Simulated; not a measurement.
# SiC/Be2C/TiB2: a contact from a semiconductor to a metal, part 4 of 5

Aim: where the metal's Fermi level sits in the semiconductor's gap in SiC/Be2C/TiB2, and what the stack passes. The semiconductor is SiC zinc blende(111), undoped, with its far face capped by hydrogen, and the metal is TiB2 AlB2(0001), with Be2C fluorite(111) between them (whole trilayers). After relaxation the nearest pair at the metal is Ti–Be at 2.44 Å, at a slant. The common net has a side of 3.062 Å, which strains the semiconductor by -1.1 %, the layer between by +0.0 % and the metal by +1.1 %, against typed lattice constants near PBE's. The first steps treat the bulk crystals alone.

PBE DFT, plane waves, PAW files (the session's first sound run).

So far. Step 4 (Relaxing the interfaces): The largest force component on a free atom ends at 0.033 eV/Å. At one or more of this run's solves the program warned of density in the dipole ramp over its bound, where dipole, forces and levels can be off. Step 5 (The contact's transmission, atomic planes in the …): The semiconductor's channels close between -0.85 and +0.55 eV.

### Step 6. The contact's transmission, atomic planes in the barrier 9, gap between the electrodes 10.14 Å

Level of this step: PBE DFT, plane waves, PAW files; ballistic transmission by layer matching between semi-infinite leads.

System of this step: SiC/Be2C/TiB2. The cell holds 42 atoms: 10 C, 7 Si, 6 Be, 6 Ti, 12 B and 1 H. Cell: a = 3.062 Å, b = 3.062 Å, c = 58.706 Å, α = 90.0°, β = 90.0°, γ = 120.0°. Regions: left electrode, 14 atoms (7 C and 7 Si); barrier, 9 atoms (6 Be and 3 C); right electrode, 18 atoms (6 Ti and 12 B). Vacuum lies along c.

A thicker layer between them.

Contents of input.yaml:

```yaml
crystal:
  lattice:
    - [3.062, 0.0, 0.0]
    - [-1.531, 2.6517697864, 0.0]
    - [0.0, 0.0, 58.7058480927]
  atoms:
    - { symbol: C, position: [0.66666667, 0.33333333, 0.1379760324] }
    - { symbol: Si, position: [0.0, 0.0, 0.1488860143] }
    - { symbol: C, position: [0.0, 0.0, 0.1811507447] }
    - { symbol: Si, position: [0.33333333, 0.66666667, 0.1920607266] }
    - { symbol: C, position: [0.33333333, 0.66666667, 0.224325457] }
    - { symbol: Si, position: [0.66666667, 0.33333333, 0.2352354389] }
    - { symbol: C, position: [0.66666667, 0.33333333, 0.2675001693] }
    - { symbol: Si, position: [0.0, 0.0, 0.2784101512] }
    - { symbol: C, position: [0.0, 0.0, 0.3106748816] }
    - { symbol: Si, position: [0.33333333, 0.66666667, 0.3215848635] }
    - { symbol: C, position: [0.33333333, 0.66666667, 0.3538495939] }
    - { symbol: Si, position: [0.66666667, 0.33333333, 0.3647595758] }
    - { symbol: C, position: [0.66666667, 0.33333333, 0.3970743453] }
    - { symbol: Si, position: [0.0, 0.0, 0.4079172125] }
    - { symbol: Be, position: [0.33333333, 0.66666667, 0.4465253838] }
    - { symbol: C, position: [0.66666667, 0.33333333, 0.4584201152] }
    - { symbol: Be, position: [0.0, 0.0, 0.4659821569] }
    - { symbol: Be, position: [0.66666667, 0.33333333, 0.4894121126] }
    - { symbol: C, position: [0.0, 0.0, 0.5019986556] }
    - { symbol: Be, position: [0.33333333, 0.66666667, 0.5101680061] }
    - { symbol: Be, position: [0.0, 0.0, 0.5329732076] }
    - { symbol: C, position: [0.33333333, 0.66666667, 0.5467429003] }
    - { symbol: Be, position: [0.66666667, 0.33333333, 0.551999114] }
    - { symbol: Ti, position: [0.0, 0.0, 0.5806189872] }
    - { symbol: B, position: [0.33333333, 0.66666667, 0.6071871293] }
    - { symbol: B, position: [0.66666667, 0.33333333, 0.6076329044] }
    - { symbol: Ti, position: [0.0, 0.0, 0.634683807] }
    - { symbol: B, position: [0.33333333, 0.66666667, 0.6620257677] }
    - { symbol: B, position: [0.66666667, 0.33333333, 0.6620257677] }
    - { symbol: Ti, position: [0.0, 0.0, 0.6893677285] }
    - { symbol: B, position: [0.33333333, 0.66666667, 0.7167096892] }
    - { symbol: B, position: [0.66666667, 0.33333333, 0.7167096892] }
    - { symbol: Ti, position: [0.0, 0.0, 0.7440516499] }
    - { symbol: B, position: [0.33333333, 0.66666667, 0.7713936106] }
    - { symbol: B, position: [0.66666667, 0.33333333, 0.7713936106] }
    - { symbol: Ti, position: [0.0, 0.0, 0.7987355713] }
    - { symbol: B, position: [0.33333333, 0.66666667, 0.826077532] }
    - { symbol: B, position: [0.66666667, 0.33333333, 0.826077532] }
    - { symbol: Ti, position: [0.0, 0.0, 0.8534194927] }
    - { symbol: B, position: [0.33333333, 0.66666667, 0.8807614535] }
    - { symbol: B, position: [0.66666667, 0.33333333, 0.8807614535] }
    - { symbol: H, position: [0.66666667, 0.33333333, 0.1192385465] }
kpoints:
  mp_grid: { grid: [12, 12, 1] }
scf:
  occupations: { method: fermi_dirac, width: 0.1 }
  max_iter: 150
hamiltonian:
  xc: pbe
efield:
  axis: 3
  dipole_correction: true
output:
  transmission:
    kmesh: [18, 18]
    e_range: [-2.5, 2.5]
    de: 0.05
    leads: [[5, 7], [32, 35]]
  dos: { projected: true, e_range: [-6, 5], de: 0.05 }
  write_potential: true
  write_density: true
  volumetric_format: npy
```

Command:

```
dft run input.yaml --threads 4 --pin off --max-ram 16384MiB --backend cpu --events-out ev --progress --plain --runs-dir out
```

Numbers of over 12 decimals in the logs are rounded to 6 here.

Log:

```text
[...]
Crystal: 42 atoms, lattice volume = 476.675 Å³
Basis set: ecut = 420 eV, 9281 PW (Γ)
Bands: 137, of which v1, the nominal top of the filled ones, is band 95 counted from 1 (94 counted from 0)
Symmetry: 6 space group operations
[...]
k-points: 19 of 144 (time reversal used)
[...]
SCF iter   1: F=—  HF=-24420.213371 eV  |F-HF|=—  |Δ(HF+E_count)|=         —  Δρ=6.96e-3  dr2=1.23e1  ethr=1.77e-3  p=-0.197 e·Å  D=-7.47e-2 V/Å  ΔV_dip=4.39 eV  dr2_dipole=1.32e0  V_vac-E_F(+/−)=6.08/1.69 eV  ⟨swp⟩=12.1  Hψ=17250  notcnv=0  defer=153
[...]
SCF iter  14: F=-24419.974799 eV  HF=-24419.974799 eV  |F-HF|=7.94e-8  |Δ(HF+E_count)|=   1.17e-9  Δρ=2.15e-6  dr2=8.82e-8  ethr=5.29e-11  p=-0.132 e·Å  D=-5.01e-2 V/Å  ΔV_dip=2.94 eV  dr2_dipole=1.53e-9  V_vac-E_F(+/−)=6.21/3.26 eV  ⟨swp⟩=19.9  Hψ=14807  notcnv=0
[...]
SCF 1 converged in 14 iterations: F = -24419.974799 eV  dr2 = 8.82e-8
[...]
transmission: 158 of 1554 steps passed
transmission: 314 of 1554 steps passed
[...]
transmission: 1554 of 1554 steps passed
[...]
SCF converged after 14 iterations
Free energy (F): -24419.974799 eV
[...]
Internal energy: -24419.738029 eV  (E = F + TS)
E sigma→0 (E₀):  -24419.856414 eV
Entropy (-TS):   -0.236770 eV (-5.637 meV/atom)
Fermi energy:    8.239591 eV
Dipole field:    D = -0.050182 V/Å  (p = -0.132193 e·Å, saw-weighted, corrected)
Work function:   Φ+ = 6.2060 eV (in doubt: plateau slope 1.6e-2 eV/Å)   Φ− = 3.2615 eV
[...]
--- Band table (eV; the first three rows and the last of 19) ---
  k-point 0: bands = [... 91 lower, 8.2768, 8.3147, 8.3147, 8.3774, 8.6596, 8.6596, 8.6665, 8.8820, ... 38 higher]
  k-point 1: bands = [... 91 lower, 8.2021, 8.3267, 8.4576, 8.5374, 8.6506, 8.7642, 8.8133, 8.9312, ... 38 higher]
  k-point 2: bands = [... 91 lower, 7.6572, 7.7471, 8.4289, 8.6516, 8.7544, 8.8600, 9.0035, 9.1196, ... 38 higher]
  k-point 18: bands = [... 91 lower, 6.3990, 6.5697, 8.1181, 8.5841, 8.5842, 9.1814, 9.4528, 9.8463, ... 38 higher]
--- Transmission ---
  basis      : 73 plane waves across, 42 finite elements along
  points     : 37, standing for a mesh of 18 x 18
[...]
channels       : 0.000000e0 a spin
[...]
slowest decay  : 0.1663 /Å at (0.5000, 0.0000)
[...]
channels       : 1.944444e-1 a spin
[...]
slowest decay  : 0.0432 /Å at (0.3333, 0.1667)
  junction   : crystal 0 to crystal 1, 16.97 to 42.18 Å
    transmission   : 0.000000e0 a spin
[...]
```

Elapsed: 2.5 min, on 4 threads of Arm Neoverse V2, shared host; peak memory 2.5 GiB.

Numbers from this step:

* free energy: -24419.9748 eV
* Fermi energy: 8.240 eV
* potential step in the lower lead: 2.4 meV
* potential step in the upper lead: 125.6 meV

One spin. Transmission, zone mean against energy, zero at the Fermi level:

```
energy (eV)  transmission, zone mean
      -2.50                    0.217
      -2.35                   0.0907
      -2.15                   0.0317
      -2.00                   0.0117
      -1.80                   0.0239
      -1.70                   0.0643
      -1.65                   0.0454
      -1.45                   0.0404
      -1.40                   0.0449
      -1.30                   0.0209
      -1.10                  0.00528
      -0.95                   5.9e-6
      -0.80                        0
      -0.60                        0
      -0.45                        0
      -0.25                        0
      -0.10                        0
       0.00                        0
       0.10                        0
       0.25                        0
       0.45                        0
       0.60                        0
       0.80                        0
       0.95                        0
       1.10                   3.7e-4
       1.30                   0.0449
       1.40                   0.0632
       1.45                   0.0632
       1.65                   0.0489
       1.80                   0.0217
       2.00                   0.0392
       2.15                   0.0571
       2.35                    0.102
       2.40                    0.114
       2.50                   0.0952
```

One spin. The open channels, zone mean by energy, zero at the Fermi level:

```
energy (eV)  lower lead  upper lead
     -2.400        1.47       0.772
     -2.200        1.34       0.698
     -2.000        1.09       0.685
     -1.800       0.769       0.762
     -1.600       0.583       0.787
     -1.400       0.435       0.806
     -1.200       0.269       0.843
     -1.000      0.0617       0.657
     -0.800           0       0.620
     -0.600           0       0.620
     -0.400           0       0.299
     -0.200           0       0.231
      0.000           0       0.194
      0.200           0       0.509
      0.400           0       0.602
      0.600      0.0278       0.867
      0.800      0.0648       0.960
      1.000       0.120        1.03
      1.200       0.176        1.16
      1.400       0.213        1.32
      1.600       0.306        1.52
      1.800       0.343        1.63
      2.000       0.361        1.92
      2.200       0.509        1.98
      2.400       0.602        1.81
```

Projected DOS an atom over height of the atomic layer and energy from the Fermi level. Layers: H C Si C Si C Si C Si C Si C Si C Si Be BeC Be C Be Be BeC Ti B2 Ti B2 Ti B2 Ti B2 Ti B2 Ti B2; projections on atoms miss part of the total, and the computed bands can run out at the top of the range; a column is the mean of 3 neighbouring layers, the last of those left over.

Values in states/eV, 22 rows by 12 columns, each cell a mean:
```
0.25 0.24 0.31 0.24 0.25 0.06 0.10 0.22 0.44 0.32 0.49 0.17
0.25 0.28 0.30 0.26 0.28 0.05 0.09 0.32 0.58 0.43 0.52 0.13
0.19 0.22 0.31 0.24 0.20 0.04 0.05 0.34 0.63 0.43 0.70 0.12
0.16 0.14 0.16 0.14 0.17 0.03 0.02 0.36 0.94 0.63 1.54 0.20
0.12 0.16 0.19 0.15 0.23 0.04 0.03 0.74 1.91 1.03 1.80 0.24
0.04 0.08 0.07 0.07 0.21 0.04 0.02 0.77 1.48 0.82 1.30 0.22
0.03 0.08 0.09 0.08 0.11 0.03 0.02 0.79 1.07 0.61 0.88 0.14
0.01 0.03 0.05 0.03 0.04 0.02 0.01 0.69 0.76 0.44 0.59 0.11
0.00 0.01 0.02 0.01 0.03 0.01 0.01 0.48 0.56 0.30 0.34 0.09
0.00 0.00 0.00 0.02 0.23 0.05 0.04 0.57 0.28 0.13 0.32 0.26
0.00 0.00 0.00 0.03 0.40 0.06 0.01 0.19 0.22 0.12 0.40 0.72
0.03 0.02 0.01 0.03 0.20 0.05 0.02 0.15 0.29 0.21 0.34 0.32
0.15 0.18 0.12 0.18 0.07 0.06 0.04 0.26 0.46 0.28 0.48 0.59
0.21 0.39 0.28 0.38 0.19 0.08 0.08 0.33 0.51 0.31 0.48 0.32
0.31 0.62 0.45 0.60 0.35 0.25 0.22 0.35 0.46 0.35 0.55 0.50
0.33 0.62 0.39 0.62 0.39 0.23 0.23 0.37 0.63 0.62 0.62 0.33
0.33 0.63 0.46 0.62 0.43 0.13 0.22 0.43 0.64 0.61 0.48 0.39
0.30 0.62 0.49 0.59 0.45 0.14 0.28 0.41 0.43 0.47 0.42 0.33
0.31 0.57 0.44 0.53 0.43 0.16 0.37 0.43 0.34 0.39 0.34 0.20
0.32 0.43 0.34 0.43 0.38 0.17 0.34 0.43 0.35 0.38 0.29 0.17
0.34 0.32 0.31 0.37 0.35 0.16 0.28 0.40 0.27 0.32 0.25 0.22
0.40 0.33 0.32 0.37 0.32 0.14 0.28 0.35 0.22 0.24 0.21 0.25
```
Columns: height of the atomic layer (Å) from 7.95 to 51.7 (not evenly spaced); rows upwards: energy from the Fermi level (eV) from -6 to 5.

The semiconductor's channels close between -0.90 and +0.45 eV. In the worse lead the potential repeats within 126 meV, which the program flags as too much for a lead, so the metal lead, which has this step, is on the short side. At one or more of this run's solves the program warned of density in the dipole ramp over its bound, where dipole, forces and levels can be off.

### Step 7. T(E) from the semiconductor into the metal, atomic planes in the barrier 12, gap between the electrodes 12.7 Å

System of this step: SiC/Be2C/TiB2. The cell holds 45 atoms: 11 C, 7 Si, 8 Be, 6 Ti, 12 B and 1 H. Its edges and angles: a = 3.062 Å, b = 3.062 Å, c = 61.263 Å, α = 90.0°, β = 90.0°, γ = 120.0°. Regions: left electrode, 14 atoms (7 C and 7 Si); barrier, 12 atoms (8 Be and 4 C); right electrode, 18 atoms (6 Ti and 12 B). Vacuum lies along c.

A thicker layer between them.

Contents of input.yaml:

```yaml
crystal:
  lattice:
    - [3.062, 0.0, 0.0]
    - [-1.531, 2.6517697864, 0.0]
    - [0.0, 0.0, 61.2631391177]
  atoms:
    - { symbol: C, position: [0.66666667, 0.33333333, 0.1322165354] }
    - { symbol: Si, position: [0.0, 0.0, 0.1426711047] }
    - { symbol: C, position: [0.0, 0.0, 0.1735890171] }
    - { symbol: Si, position: [0.33333333, 0.66666667, 0.1840435864] }
    - { symbol: C, position: [0.33333333, 0.66666667, 0.2149614988] }
    - { symbol: Si, position: [0.66666667, 0.33333333, 0.2254160681] }
    - { symbol: C, position: [0.66666667, 0.33333333, 0.2563339805] }
    - { symbol: Si, position: [0.0, 0.0, 0.2667885498] }
    - { symbol: C, position: [0.0, 0.0, 0.2977064622] }
    - { symbol: Si, position: [0.33333333, 0.66666667, 0.3081610315] }
    - { symbol: C, position: [0.33333333, 0.66666667, 0.3390789439] }
    - { symbol: Si, position: [0.66666667, 0.33333333, 0.3495335132] }
    - { symbol: C, position: [0.66666667, 0.33333333, 0.3804993758] }
    - { symbol: Si, position: [0.0, 0.0, 0.3908896321] }
    - { symbol: Be, position: [0.33333333, 0.66666667, 0.4278861927] }
    - { symbol: C, position: [0.66666667, 0.33333333, 0.4392844055] }
    - { symbol: Be, position: [0.0, 0.0, 0.4465307868] }
    - { symbol: Be, position: [0.66666667, 0.33333333, 0.4689827121] }
    - { symbol: C, position: [0.0, 0.0, 0.4810438584] }
    - { symbol: Be, position: [0.33333333, 0.66666667, 0.4888721979] }
    - { symbol: Be, position: [0.0, 0.0, 0.5107254479] }
    - { symbol: C, position: [0.33333333, 0.66666667, 0.5227865941] }
    - { symbol: Be, position: [0.66666667, 0.33333333, 0.5306149336] }
    - { symbol: Be, position: [0.33333333, 0.66666667, 0.5524681836] }
    - { symbol: C, position: [0.66666667, 0.33333333, 0.5656630916] }
    - { symbol: Be, position: [0.0, 0.0, 0.5706998966] }
    - { symbol: Ti, position: [0.33333333, 0.66666667, 0.598125098] }
    - { symbol: B, position: [0.66666667, 0.33333333, 0.6235842131] }
    - { symbol: B, position: [0.0, 0.0, 0.6240113803] }
    - { symbol: Ti, position: [0.33333333, 0.66666667, 0.6499331043] }
    - { symbol: B, position: [0.66666667, 0.33333333, 0.6761337368] }
    - { symbol: B, position: [0.0, 0.0, 0.6761337368] }
    - { symbol: Ti, position: [0.33333333, 0.66666667, 0.7023343693] }
    - { symbol: B, position: [0.66666667, 0.33333333, 0.7285350017] }
    - { symbol: B, position: [0.0, 0.0, 0.7285350017] }
    - { symbol: Ti, position: [0.33333333, 0.66666667, 0.7547356342] }
    - { symbol: B, position: [0.66666667, 0.33333333, 0.7809362667] }
    - { symbol: B, position: [0.0, 0.0, 0.7809362667] }
    - { symbol: Ti, position: [0.33333333, 0.66666667, 0.8071368992] }
    - { symbol: B, position: [0.66666667, 0.33333333, 0.8333375316] }
    - { symbol: B, position: [0.0, 0.0, 0.8333375316] }
    - { symbol: Ti, position: [0.33333333, 0.66666667, 0.8595381641] }
    - { symbol: B, position: [0.66666667, 0.33333333, 0.8857387966] }
    - { symbol: B, position: [0.0, 0.0, 0.8857387966] }
    - { symbol: H, position: [0.66666667, 0.33333333, 0.1142612034] }
kpoints:
  mp_grid: { grid: [12, 12, 1] }
scf:
  occupations: { method: fermi_dirac, width: 0.1 }
  max_iter: 150
hamiltonian:
  xc: pbe
efield:
  axis: 3
  dipole_correction: true
output:
  transmission:
    kmesh: [18, 18]
    e_range: [-2.5, 2.5]
    de: 0.05
    leads: [[5, 7], [35, 38]]
  dos: { projected: true, e_range: [-6, 5], de: 0.05 }
  write_potential: true
  write_density: true
  volumetric_format: npy
```

Log:

```text
[...]
Crystal: 45 atoms, lattice volume = 497.439 Å³
Basis set: ecut = 420 eV, 9685 PW (Γ)
Bands: 144, of which v1, the nominal top of the filled ones, is band 99 counted from 1 (98 counted from 0)
Symmetry: 6 space group operations
[...]
k-points: 19 of 144 (time reversal used)
[...]
points     : 37, standing for a mesh of 18 x 18
[...]
channels       : 0.000000e0 a spin
[...]
slowest decay  : 0.1658 /Å at (0.5000, 0.0000)
[...]
channels       : 1.944444e-1 a spin
[...]
slowest decay  : 0.0434 /Å at (0.3333, 0.1667)
  junction   : crystal 0 to crystal 1, 16.97 to 44.74 Å
    transmission   : 0.000000e0 a spin
[...]
[key lines of the parts left out:]
SCF converged after 15 iterations
Free energy (F): -24857.012891 eV
Fermi energy:    8.311108 eV
Dipole field:    D = -0.048079 V/Å  (p = -0.132169 e·Å, saw-weighted, corrected)
Work function:   Φ+ = 6.2031 eV (in doubt: plateau slope 3.8e-2 eV/Å)   Φ− = 3.2613 eV
```

Wall time 2.6 min (4 threads); peak memory 2.7 GiB.

One spin. Transmission, zone mean against energy, zero at the Fermi level:

energy (eV), transmission, zone mean and a bar:
```
   -2.400      0.062 #################
   -2.250      0.106 ##############################
   -2.200      0.069 ####################
   -2.000      0.042 ############
   -1.800      0.040 ###########
   -1.700      0.082 #######################
   -1.600      0.066 ###################
   -1.550      0.076 ######################
   -1.400      0.056 ################
   -1.200      0.025 #######
   -1.000      0.003 #
   -0.800      0.000 
   -0.600      0.000 
   -0.400      0.000 
   -0.200      0.000 
    0.000      0.000 
    0.200      0.000 
    0.400      0.000 
    0.600      0.000 
    0.800      0.000 
    1.000      0.000 
    1.200      0.025 #######
    1.400      0.016 #####
    1.600      0.009 ##
    1.800      0.011 ###
    2.000      0.047 #############
    2.200      0.102 #############################
    2.400      0.068 ###################
    2.450      0.100 ############################
```

The semiconductor's channels close between -0.90 and +0.45 eV. In the worse lead the potential repeats within 125 meV, which the program flags as too much for a lead, so the metal lead, which has this step, is on the short side. At one or more of this run's solves the program warned of density in the dipole ramp over its bound, where dipole, forces and levels can be off.

### Step 8. Comparing the runs

Times are for 4 threads of Arm Neoverse V2, shared host. The series side by side:

```
no.  gap between the electrodes (Å)  potential step in the lower lead (meV)     time  memory (GiB)
  1                            7.58                                     3.4  2.3 min           2.3
  2                           10.14                                     2.4  2.5 min           2.5
  3                            12.7                                       5  2.6 min           2.7
```

The runs together. Table of transmission, zone mean by energy, zero at the Fermi level:

```
energy (eV)     7.58    10.14     12.7
      -2.50   0.0548    0.217   0.0673
      -2.35   0.0251   0.0907   0.0496
      -2.25   0.0149   0.0465    0.106
      -2.10  0.00387   0.0123   0.0606
      -1.95   0.0185   0.0190   0.0607
      -1.80   0.0299   0.0239   0.0401
      -1.75   0.0706   0.0589   0.0574
      -1.70   0.0677   0.0643   0.0820
      -1.55   0.0647   0.0385   0.0765
      -1.40   0.0345   0.0449   0.0557
      -1.30   0.0318   0.0209   0.0308
      -1.15   0.0178  0.00729  0.00793
      -1.00  0.00765   3.7e-4  0.00280
      -0.90   3.8e-4   4.7e-6   6.4e-7
      -0.75        0        0        0
      -0.60        0        0        0
      -0.45        0        0        0
      -0.35        0        0        0
      -0.20        0        0        0
      -0.05        0        0        0
       0.00        0        0        0
       0.05        0        0        0
       0.20        0        0        0
       0.35        0        0        0
       0.45        0        0        0
       0.60        0        0        0
       0.75        0        0        0
       0.90        0        0        0
       1.00        0        0        0
       1.15  0.00673  0.00735   0.0128
       1.30   0.0116   0.0449   0.0285
       1.40   0.0167   0.0632   0.0163
       1.55   0.0418   0.0534   0.0123
       1.70   0.0875   0.0410  0.00553
       1.80    0.119   0.0217   0.0105
       1.95   0.0540   0.0378   0.0463
       2.10   0.0676   0.0492   0.0608
       2.25   0.0836   0.0847   0.0967
       2.30    0.100    0.106   0.0912
       2.35   0.0899    0.102   0.0614
       2.45    0.112   0.0943   0.0998
       2.50   0.0817   0.0952   0.0507
```

[end of part 4 of 5]

[Logs are printed without paths, hosts, clocks, repeated set-up lines and the standing remarks that a program may print on its own settings, such as how far it seeks lower states.]

[Hosts, paths, dates, database ids (printed as entryN), source tags and the programs' standing remarks are cut or masked in the printed files.]
